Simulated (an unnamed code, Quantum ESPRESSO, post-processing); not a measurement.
# Calculated records

### Ballistic transmission: Pb chain with one bond drawn out by 0.6 Å

The cell holds 10 atoms: 10 Pb. Cell: a = 7.500 Å, b = 7.500 Å, c = 29.600 Å, α = 90.0°, β = 90.0°, γ = 90.0°. Regions: left lead, 5 atoms (5 Pb); right lead, 5 atoms (5 Pb). Vacuum lies along a and b. The structure is stacked along c, and the current runs across the ab planes.

```
method                                                     : plane-wave DFT, LDA, GBRV ultrasoft pseudopotentials (and 3 further levels or steps)
program                                                    : Quantum ESPRESSO 7.5, the unnamed code and post-processing
settings of one run                                        : cutoff 34 Ry, smearing, Marzari-Vanderbilt smearing, smearing width 0.01 Ry, SCF threshold 1.00e-7 Ry, gbrv-lda-1.5 potentials, 1×1×3 k-mesh, mpi ranks 4, pools 1, omp threads 1
notes                                                      : pwcond’s lead, cut out of the junction cell, has fewer channels than the unnamed code’s near 0.6 eV, so its T is in doubt there. The geometry is as built, not relaxed, and the leads are short. Spin-orbit coupling is left out; depending on the atoms that carry the levels of interest, it can split and shift them by tenths of an eV to an eV or more.
conductance from T at the Fermi level, a cell (G₀ = 2e²/h) : 2.52 G₀
lead channels per spin                                     : 3.00
the same conductance by unnamed                            : 2.50 G₀
```

The junction conducts 2.52 G₀ a cell at the Fermi level (LDA, GBRV ultrasoft). At the Fermi level the junction passes 84 % of what the leads offer.

Measured cost of this study's runs, whether or not they are used above (LDA, Pb, 10 atoms), on shared hosts:

| program | run | k-mesh | cutoff | hardware | wall time |
| --- | --- | --- | --- | --- | --- |
| unnamed code | SCF and transmission | 1×1×4 | 420 eV | 4 threads of Arm Neoverse V2 | 30 s |

Each time is that of one step. Some steps read the files of earlier runs, which need not all be listed here.

[Logs are printed without paths, hosts, clocks, repeated set-up lines and the standing remarks that a program may print on its own settings, such as how far it seeks lower states.]

[Hosts, paths, dates, database ids (printed as entryN), source tags and the programs' standing remarks are cut or masked in the printed files.]

[Maps of the electrostatic potential energy from the unnamed code leave out the sawtooth potential of an applied field or a dipole correction, so their vacuum need not be flat; planar profiles and work functions include it.]
